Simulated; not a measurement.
**I(V) of Ir(100) / 5.25 Å vacuum / Ir(100)**

Aim: the current through Ir(100) / 5.25 Å vacuum / Ir(100) against voltage, with the density solved under bias.

Program: an electronic-structure code. Level of theory: plane-wave DFT, PBE, PAW files; density and current solved under bias between two reservoirs (Landauer), atoms on ideal sites; PAW set soft_1. Results are calculated unless marked as measured.

## (1) Starting point

The cell holds 26 atoms: 26 Ir. Cell: a = 2.715 Å, b = 2.715 Å, c = 65.323 Å, α = 90.0°, β = 90.0°, γ = 90.0°. It derives from Ir. Regions: left lead, 13 atoms (13 Ir); right lead, 13 atoms (13 Ir). Vacuum lies along c.

## (2) Under bias

The density is solved on a 7×7 mesh with one point along the slab's normal, since vacuum closes the cell; the transmission takes a finer 16×16 mesh, because tunnelling weighs small parts of the zone. The current is taken at 300 K, and the energy step of 0.036 eV resolves that Fermi function; the density is filled with the wider smearing of 0.1 eV, which the coarser mesh needs. The outer part of each lead acts as a reservoir.

The input, input.yaml:

```yaml
crystal:
  lattice:
    - [2.7148657757, 0.0, 0.0]
    - [0.0, 2.7148657757, 0.0]
    - [0.0, 0.0, 65.3228]
  atoms:
    - { symbol: Ir, position: [0.0, 0.0, 0.107160134] }
    - { symbol: Ir, position: [0.5, 0.5, 0.1365480353] }
    - { symbol: Ir, position: [0.0, 0.0, 0.1659359366] }
    - { symbol: Ir, position: [0.5, 0.5, 0.1953238379] }
    - { symbol: Ir, position: [0.0, 0.0, 0.2247117392] }
    - { symbol: Ir, position: [0.5, 0.5, 0.2540996406] }
    - { symbol: Ir, position: [0.0, 0.0, 0.2834875419] }
    - { symbol: Ir, position: [0.5, 0.5, 0.3128754432] }
    - { symbol: Ir, position: [0.0, 0.0, 0.3422633445] }
    - { symbol: Ir, position: [0.5, 0.5, 0.3716512458] }
    - { symbol: Ir, position: [0.0, 0.0, 0.4010391471] }
    - { symbol: Ir, position: [0.5, 0.5, 0.4304270484] }
    - { symbol: Ir, position: [0.0, 0.0, 0.4598149498] }
    - { symbol: Ir, position: [0.0, 0.0, 0.5401850502] }
    - { symbol: Ir, position: [0.5, 0.5, 0.5695729516] }
    - { symbol: Ir, position: [0.0, 0.0, 0.5989608529] }
    - { symbol: Ir, position: [0.5, 0.5, 0.6283487542] }
    - { symbol: Ir, position: [0.0, 0.0, 0.6577366555] }
    - { symbol: Ir, position: [0.5, 0.5, 0.6871245568] }
    - { symbol: Ir, position: [0.0, 0.0, 0.7165124581] }
    - { symbol: Ir, position: [0.5, 0.5, 0.7459003594] }
    - { symbol: Ir, position: [0.0, 0.0, 0.7752882608] }
    - { symbol: Ir, position: [0.5, 0.5, 0.8046761621] }
    - { symbol: Ir, position: [0.0, 0.0, 0.8340640634] }
    - { symbol: Ir, position: [0.5, 0.5, 0.8634519647] }
    - { symbol: Ir, position: [0.0, 0.0, 0.892839866] }
kpoints:
  mp_grid: { grid: [7, 7, 1] }
hamiltonian:
  xc: pbe
  pseudopotentials: { kind: paw, paw: { folder: soft_1 } }
scf:
  occupations: { method: fermi_dirac, width: 0.1 }
  max_iter: 80
output:
  current_voltage:
    leads: [[5, 7], [18, 20]]
    bias: [0.3, 0.6, 1.0, 1.5, 2.0]
    kmesh: [16, 16]
    de: 0.036
    electrode_ends: [12, 13]
  write_potential: true
  write_density: true
  volumetric_format: npy
  elf: true
```

On the command line:

```bash
$ dft run input.yaml --threads 4 --pin off --max-ram 15360MiB --backend cpu --events-out ev --progress --plain --runs-dir out
```

Numbers of over 12 decimals in the logs are rounded to 6 here.

Output:

```text
Engine: dft, x86_64-unknown-linux-gnu
Pseudopotentials: kind: paw
Pseudopotential: Ir, paw, valence charge 17, recommended cutoff 420 eV (normal), soft_1/Ir.paw
Functional definition: PBE
  parameter kappa = 0.804
  parameter beta = 0.066725
  exchange = pbe_x(kappa = kappa, mu = beta*pi^2/3)
  correlation = pbe_c(beta = beta)
Crystal: 26 atoms, lattice volume = 481.461 Å³
Basis set: ecut = 420 eV, 9591 PW (Γ)
Bands: 266, of which v1, the nominal top of the filled ones, is band 221 counted from 1 (220 counted from 0)
Symmetry: 16 space group operations
Space group: P4/mmm (ITA 123), of the structure as read, at distance tolerance 7.8e-5 Å
k-points: 10 of 49
Non-local potential: Ir, projectors of the file, l = 0: 3, l = 1: 2, l = 2: 2, l = 3: 1
PAW form: soft (Blöchl's): semilocal exchange-correlation on the pseudo side does not see the compensation charge
PAW one-centre angular grid: Ir, 590 points (default); XC on 64 Gauss nodes
Initial density: superposition of atomic densities (neutral atoms: chi_scale 0, normalization atom)
Initial wavefunctions: pseudopotential atomic-orbital guess
Functional: x = pbe(κ = 0.804, μ = 0.219515), c = pbe(β = 0.066725)
iter 1 solved again at ethr=2.84e-3 eV; its pass at ethr=3.10e-3 eV (dr2=1.25e1 eV) is discarded
SCF iter   1: F=—  HF=-310355.593402 eV  |F-HF|=—  |Δ(HF+E_count)|=         —  Δρ=4.38e-2  dr2=1.25e1  ethr=2.84e-3  ⟨swp⟩=2.8  Hψ=13442  notcnv=0
preconditioner: auto → LDOS  [metal: Δε(μ)=0.018 eV  Ē_g=6.851 eV  σ=0.100 eV  W_gap=0.05  n_scr=170 (ndim 8)  ℏωp=25.9 eV  f_vac=0.202  D(μ)=20.22/eV (n_scr^D=180)  β→1.0]
SCF iter   2: F=—  HF=-310355.662848 eV  |F-HF|=—  |Δ(HF+E_count)|=   6.94e-2  Δρ=3.43e-2  dr2=7.99e0  ethr=2.84e-3  ⟨swp⟩=3.1  Hψ=7106  notcnv=0  defer=37
SCF iter   3: F=—  HF=-310353.244211 eV  |F-HF|=—  |Δ(HF+E_count)|=    2.42e0  Δρ=4.83e-3  dr2=3.52e-1  ethr=1.81e-3  ⟨swp⟩=3.4  Hψ=5686  notcnv=0  defer=106
SCF iter   4: F=—  HF=-310353.226034 eV  |F-HF|=—  |Δ(HF+E_count)|=   1.82e-2  Δρ=2.35e-3  dr2=3.64e-2  ethr=7.96e-5  ⟨swp⟩=2.5  Hψ=4913  notcnv=0  defer=106
SCF iter   5: F=—  HF=-310353.216240 eV  |F-HF|=—  |Δ(HF+E_count)|=   9.79e-3  Δρ=6.38e-4  dr2=3.66e-3  ethr=8.22e-6  ⟨swp⟩=3.0  Hψ=4643  notcnv=0  defer=106
SCF iter   6: F=—  HF=-310353.216475 eV  |F-HF|=—  |Δ(HF+E_count)|=   2.35e-4  Δρ=1.73e-4  dr2=2.43e-4  ethr=8.28e-7  ⟨swp⟩=2.3  Hψ=4536  notcnv=0  defer=106
SCF iter   7: F=—  HF=-310353.216547 eV  |F-HF|=—  |Δ(HF+E_count)|=   7.28e-5  Δρ=9.54e-5  dr2=1.25e-4  ethr=5.50e-8  ⟨swp⟩=2.9  Hψ=4940  notcnv=0  defer=106
SCF iter   8: F=—  HF=-310353.216549 eV  |F-HF|=—  |Δ(HF+E_count)|=   1.88e-6  Δρ=4.65e-5  dr2=1.87e-5  ethr=2.83e-8  ⟨swp⟩=2.1  Hψ=3152  notcnv=0  defer=106
SCF iter   9: F=—  HF=-310353.217016 eV  |F-HF|=—  |Δ(HF+E_count)|=   4.67e-4  Δρ=1.62e-5  dr2=1.82e-6  ethr=4.22e-9  ⟨swp⟩=2.4  Hψ=4910  notcnv=0  defer=106
SCF iter  10: F=—  HF=-310353.217016 eV  |F-HF|=—  |Δ(HF+E_count)|=   2.97e-7  Δρ=3.70e-6  dr2=1.81e-7  ethr=4.11e-10  ⟨swp⟩=2.7  Hψ=4947  notcnv=0  defer=106
SCF iter  11: F=-310353.217016 eV  HF=-310353.217016 eV  |F-HF|=1.85e-8  |Δ(HF+E_count)|=   2.53e-8  Δρ=1.34e-6  dr2=2.64e-8  ethr=2.26e-11  ⟨swp⟩=11.5  Hψ=8200  notcnv=0
SCF 1 converged in 11 iterations: F = -310353.217016 eV  dr2 = 2.64e-8
  greatest PAW one-centre occupation: 1.000 electrons in one spin orbital (limit 2), on the Ir atom at site 23 (counted from 0), in its partial waves of l = 0
bias +0 V, iteration  1: dr2 7.29e-2 eV, mean Fermi level 18.3588 eV
bias +0 V, iteration  2: dr2 3.50e-3 eV, mean Fermi level 18.3628 eV
bias +0 V, iteration  3: dr2 3.14e-4 eV, mean Fermi level 18.3614 eV
bias +0 V, iteration  4: dr2 9.73e-6 eV, mean Fermi level 18.3618 eV
bias +0 V, iteration  5: dr2 1.53e-6 eV, mean Fermi level 18.3620 eV
bias +0 V, iteration  6: dr2 4.45e-8 eV, mean Fermi level 18.3621 eV
bias +0.3 V, iteration  1: dr2 2.19e2 eV, mean Fermi level 18.3612 eV
bias +0.3 V, iteration  2: dr2 3.29e1 eV, mean Fermi level 18.3632 eV
bias +0.3 V, iteration  3: dr2 3.27e-1 eV, mean Fermi level 18.3619 eV
bias +0.3 V, iteration  4: dr2 2.49e-3 eV, mean Fermi level 18.3622 eV
bias +0.3 V, iteration  5: dr2 5.09e-5 eV, mean Fermi level 18.3622 eV
bias +0.3 V, iteration  6: dr2 2.19e-6 eV, mean Fermi level 18.3622 eV
bias +0.3 V, iteration  7: dr2 2.92e-6 eV, mean Fermi level 18.3621 eV
bias +0.3 V, iteration  8: dr2 4.70e-8 eV, mean Fermi level 18.3622 eV
bias +0.6 V, iteration  1: dr2 1.97e-2 eV, mean Fermi level 18.3632 eV
bias +0.6 V, iteration  2: dr2 2.35e-3 eV, mean Fermi level 18.3636 eV
bias +0.6 V, iteration  3: dr2 3.46e-5 eV, mean Fermi level 18.3636 eV
bias +0.6 V, iteration  4: dr2 3.18e-6 eV, mean Fermi level 18.3636 eV
bias +0.6 V, iteration  5: dr2 2.31e-7 eV, mean Fermi level 18.3636 eV
bias +0.6 V, iteration  6: dr2 4.52e-8 eV, mean Fermi level 18.3636 eV
bias +1 V, iteration  1: dr2 3.64e-3 eV, mean Fermi level 18.3650 eV
bias +1 V, iteration  2: dr2 8.58e-4 eV, mean Fermi level 18.3651 eV
bias +1 V, iteration  3: dr2 2.79e-5 eV, mean Fermi level 18.3651 eV
bias +1 V, iteration  4: dr2 4.83e-6 eV, mean Fermi level 18.3650 eV
bias +1 V, iteration  5: dr2 3.94e-7 eV, mean Fermi level 18.3650 eV
bias +1 V, iteration  6: dr2 7.17e-8 eV, mean Fermi level 18.3650 eV
bias +1.5 V, iteration  1: dr2 3.58e-2 eV, mean Fermi level 18.3656 eV
bias +1.5 V, iteration  2: dr2 1.11e-2 eV, mean Fermi level 18.3658 eV
bias +1.5 V, iteration  3: dr2 7.18e-4 eV, mean Fermi level 18.3656 eV
bias +1.5 V, iteration  4: dr2 3.72e-5 eV, mean Fermi level 18.3656 eV
bias +1.5 V, iteration  5: dr2 1.11e-5 eV, mean Fermi level 18.3655 eV
bias +1.5 V, iteration  6: dr2 3.74e-7 eV, mean Fermi level 18.3655 eV
bias +1.5 V, iteration  7: dr2 6.97e-8 eV, mean Fermi level 18.3655 eV
bias +2 V, iteration  1: dr2 3.80e-2 eV, mean Fermi level 18.3659 eV
bias +2 V, iteration  2: dr2 1.09e-2 eV, mean Fermi level 18.3652 eV
bias +2 V, iteration  3: dr2 9.74e-4 eV, mean Fermi level 18.3649 eV
bias +2 V, iteration  4: dr2 8.23e-5 eV, mean Fermi level 18.3647 eV
bias +2 V, iteration  5: dr2 1.40e-5 eV, mean Fermi level 18.3651 eV
bias +2 V, iteration  6: dr2 7.44e-7 eV, mean Fermi level 18.3650 eV
bias +2 V, iteration  7: dr2 2.14e-7 eV, mean Fermi level 18.3650 eV
bias +2 V, iteration  8: dr2 2.80e-8 eV, mean Fermi level 18.3650 eV
transmission: 198 of 1980 steps passed
transmission: 396 of 1980 steps passed
[...]
transmission: 1980 of 1980 steps passed
WARN: The output density's exchange-correlation potential varies sharply where the density is thin. Do not read a vacuum level from v_tot or v_xc, or from such a field of the output density. On a cell that repeats whose density bears no net charge and no dipole along the vacuum's axis use v_es (v_loc + v_h of the components); under efield.dipole_correction with no amplitude use v_es + v_field, which holds any externa [...]
SCF converged after 11 iterations
Free energy (F): -310353.217016 eV
Harris-Foulkes:  -310353.217016 eV  (|F-HF|=1.85e-8)
Internal energy: -310352.487729 eV  (E = F + TS)
E sigma→0 (E₀):  -310352.852372 eV
Entropy (-TS):   -0.729287 eV (-28.050 meV/atom)
Fermi energy:    18.359776 eV
--- Per-component energies (eV) ---
  E_band       = -5371.839867
  E_kinetic    = 14037.908923
  E_local      = -747152.896120  (includes V_loc(G=0)·N_el)
  E_nonlocal   = 4938.731096
  E_hartree    = 368384.682118
  E_xc         = -5984.048989
  E_vxc        = -6670.773345  (∫ρ·V_xc dr)
  E_paw        = -240894.600248  (= ΣΔE_a)
  E_vpaw       = -7294.082074  (= ΣTr[D̂ρ^β])
  E_aug_tail   = 0.009015  (compensation charges beyond the density's cutoff)
  E_ewald      = 296317.726476
  E_smearing   = -0.729287  (= −TS)
  E_closure    = 0.000000  (closes the sum)
  Σ components = -310353.217016   (vs F -310353.217016, Δ=0.00e0)
--- Band table (eV; the first three rows and the last of 10) ---
  k-point 0: bands = [... 217 lower, 17.8135, 17.9180, 18.0077, 18.0077, 18.0080, 18.0080, 18.0456, 18.0534, ... 41 higher]
  k-point 1: bands = [... 217 lower, 17.4118, 17.5155, 17.5189, 17.5190, 17.6029, 17.6029, 17.6321, 17.9341, ... 41 higher]
  k-point 2: bands = [... 217 lower, 17.6940, 17.7837, 17.8000, 17.8601, 17.8909, 17.8910, 17.9064, 17.9388, ... 41 higher]
  k-point 9: bands = [... 217 lower, 19.3585, 19.3665, 19.3665, 19.3745, 19.3745, 19.3928, 19.3928, 19.4263, ... 41 higher]
--- Current–voltage curve ---
  leads      : [5, 7] from 7.00 to 30.04 and [18, 20] from 35.29 to 58.32 Å, reservoirs outside 21.66 and 43.66
  electrodes : end at 30.04 and 35.29 Å
  density    : 300 bands, filled at a thermal energy of 1.000e-1 eV; current at 300 K
  bias (V)   current (A)   every other point   every other energy   edges, levels   drop (V)   electrons moved   misfit (meV)   iterations
        +0      0.0000e0            0.0000e0             0.0000e0        0.0000e0     +0.000            0.00e0           28.3   6
      +0.3     1.3462e-6           1.1050e-6            1.3482e-6       1.6384e-9     +0.292           4.87e-3           27.3   8
      +0.6     2.6850e-6           2.6134e-6            2.6834e-6       1.2357e-8     +0.583           9.52e-3           26.0   6
        +1     4.2286e-6           4.3360e-6            4.2160e-6       5.6862e-9     +0.970           1.56e-2           24.7   6
      +1.5     5.5246e-6           5.2149e-6            5.4865e-6       2.2670e-8     +1.458           2.35e-2           24.5   7
        +2     6.6817e-6           6.4327e-6            6.6745e-6       1.7058e-8     +1.947           3.13e-2           25.1   8
  At 0 V the conductance is 4.9054e-6 S, 6.6554e13 S/m².
```

It took 21 min on 4 threads of Intel Xeon Platinum 8488C (Sapphire Rapids), shared host; peak memory 4.6 GiB.

This step gave:

* free energy: -310353.2170 eV
* energy at zero smearing: -310352.8524 eV
* Fermi energy: 18.36 eV
* conductance at 0 V: 6.66e13 S/m²
* conductance at 0 V per cell: 0.06331 G₀
* current at 0.3 V: 1.35e-6 A
* voltage drop at 0.3 V: 0.2921 V
* current at 0.6 V: 2.68e-6 A
* voltage drop at 0.6 V: 0.5828 V
* current at 1 V: 4.23e-6 A
* voltage drop at 1 V: 0.9697 V
* current at 1.5 V: 5.52e-6 A
* voltage drop at 1.5 V: 1.458 V
* current at 2 V: 6.68e-6 A
* voltage drop at 2 V: 1.947 V
* cell area: 7.370 Å²

Cell area 7.370 Å². Current through one cell, I against bias:

```
bias (V)  current through one cell, I (μA)
   0.000                                 0
   0.300                              1.35
   0.600                              2.68
   1.000                              4.23
   1.500                              5.52
   2.000                              6.68
```

Curves for up to five of the biases; the window between the two Fermi levels is ±V/2. The transmission per spin, zone mean by energy, zero at the mean Fermi level; read off at these points:

```
energy (eV)     0 V   0.3 V   0.6 V   1.5 V      2 V
      -1.26       -       -       -       -  0.00995
      -1.15       -       -       -       -   0.0237
      -1.04       -       -       -  0.0273   0.0191
      -0.97       -       -       -  0.0357   0.0276
      -0.86       -       -       -  0.0422   0.0295
      -0.76       -       -       -  0.0384   0.0291
      -0.65       -       -       -  0.0358   0.0362
      -0.54       -       -  0.0613  0.0341   0.0386
      -0.47       -       -  0.0760  0.0376   0.0386
      -0.36       -  0.0781  0.0750  0.0522   0.0364
      -0.25  0.0852  0.0873  0.0753  0.0597   0.0343
      -0.22  0.0996  0.0752  0.0589  0.0697   0.0380
      -0.14  0.0913  0.0500  0.0538  0.0551   0.0415
      -0.11   0.108  0.0525  0.0665  0.0502   0.0635
      -0.04  0.0681  0.0602  0.0510  0.0563   0.0586
       0.00  0.0554  0.0597  0.0557  0.0617   0.0561
       0.04  0.0523  0.0584  0.0560  0.0634   0.0803
       0.14  0.0560  0.0566  0.0681  0.0480   0.0482
       0.25  0.0620  0.0521  0.0524  0.0408   0.0613
       0.36       -  0.0493  0.0435  0.0441   0.0487
       0.47       -       -  0.0400  0.0421   0.0687
       0.54       -       -  0.0377  0.0500   0.0420
       0.65       -       -       -  0.0425   0.0463
       0.76       -       -       -  0.0379   0.0518
       0.86       -       -       -  0.0417   0.0454
       0.97       -       -       -  0.0426   0.0392
       1.04       -       -       -  0.0461   0.0416
       1.15       -       -       -       -   0.0449
       1.26       -       -       -       -   0.0520
```

The open channels of the leads at 0 V, zone mean by energy, zero at the Fermi level:

```
energy (eV)  channels left  channels right
     -0.288           1.75            1.75
     -0.252           1.84            1.84
     -0.216           1.86            1.86
     -0.180           1.92            1.92
     -0.144           1.98            1.98
     -0.108           2.02            2.02
     -0.072           2.14            2.14
     -0.036           2.09            2.09
      0.000           2.09            2.09
      0.036           2.14            2.14
      0.072           2.12            2.12
      0.108           2.06            2.06
      0.144           2.03            2.03
      0.180              2               2
      0.216           2.12            2.12
      0.252           2.12            2.12
      0.288           2.09            2.09
```

The Hartree potential energy less that at 0 V, planar mean by z:

```
z (Å)  0.3 V (eV)  0.6 V (eV)  1 V (eV)  1.5 V (eV)  2 V (eV)
  0.0      1.9e-4      3.1e-4   0.00344     0.00498   0.00399
  2.5      0.0699       0.140     0.236       0.353     0.469
  5.0       0.136       0.273     0.456       0.684     0.912
  7.5       0.150       0.301     0.502       0.752      1.00
 10.0       0.150       0.301     0.502       0.753      1.00
 12.5       0.150       0.301     0.501       0.752      1.00
 15.0       0.149       0.299     0.498       0.748     0.996
 17.5       0.148       0.296     0.493       0.740     0.986
 20.0       0.147       0.294     0.489       0.734     0.979
 22.5       0.147       0.291     0.483       0.727     0.970
 25.0       0.145       0.289     0.480       0.722     0.964
 27.5       0.144       0.283     0.471       0.711     0.954
 30.0       0.144       0.284     0.474       0.714     0.960
 32.5      0.0181      0.0313    0.0437      0.0725     0.121
 35.0      -0.145      -0.291    -0.488      -0.734    -0.980
 37.5      -0.145      -0.290    -0.486      -0.730    -0.977
 40.0      -0.145      -0.290    -0.484      -0.727    -0.970
 42.5      -0.146      -0.291    -0.485      -0.729    -0.975
 45.0      -0.145      -0.290    -0.483      -0.728    -0.975
 47.5      -0.146      -0.291    -0.485      -0.731    -0.978
 50.0      -0.148      -0.294    -0.490      -0.737    -0.986
 52.5      -0.149      -0.297    -0.495      -0.744    -0.994
 55.0      -0.150      -0.298    -0.496      -0.745    -0.995
 57.5      -0.149      -0.298    -0.496      -0.745    -0.995
 60.0      -0.142      -0.285    -0.473      -0.709    -0.947
 62.5     -0.0787      -0.158    -0.259      -0.388    -0.521
 65.0    -0.00882     -0.0178   -0.0265     -0.0400   -0.0561
```

Valence density in the ca plane at fractional y = 0.000, with atoms of Ir within 0.2 Å of it. It is the smooth field of the valence electrons, not physical close to the nuclei.

Ten even steps from '0' (0.0 e/Å³) to '9' (9.5 e/Å³), each cell a mean:
```
62000001588410000027972000001488510000000000
20000000244100000013431000000244200000000000
00000000011000000000100000000011000000000000
00000000000000000000000000000000000000000000
00000000000000000000000000000000000000000000
10000000122100000002210000000122100000000000
41000001376300000025751000000367300000000000
72000001699510000038982000001599610000000000
```
Columns run along c (16.0 Å, from fractional 0.72 to 0.97 of the cell), rows up along a (2.7 Å). Atoms in or near the plane, at fractional coordinates: Ir at (0.78, 0.00), Ir at (0.83, 0.00), Ir at (0.89, 0.00).

[end of part 1 of 2]

[Logs are printed without paths, hosts, clocks, repeated set-up lines and the standing remarks that a program may print on its own settings, such as how far it seeks lower states.]

[Hosts, paths, dates, database ids (printed as entryN), source tags and the programs' standing remarks are cut or masked in the printed files.]
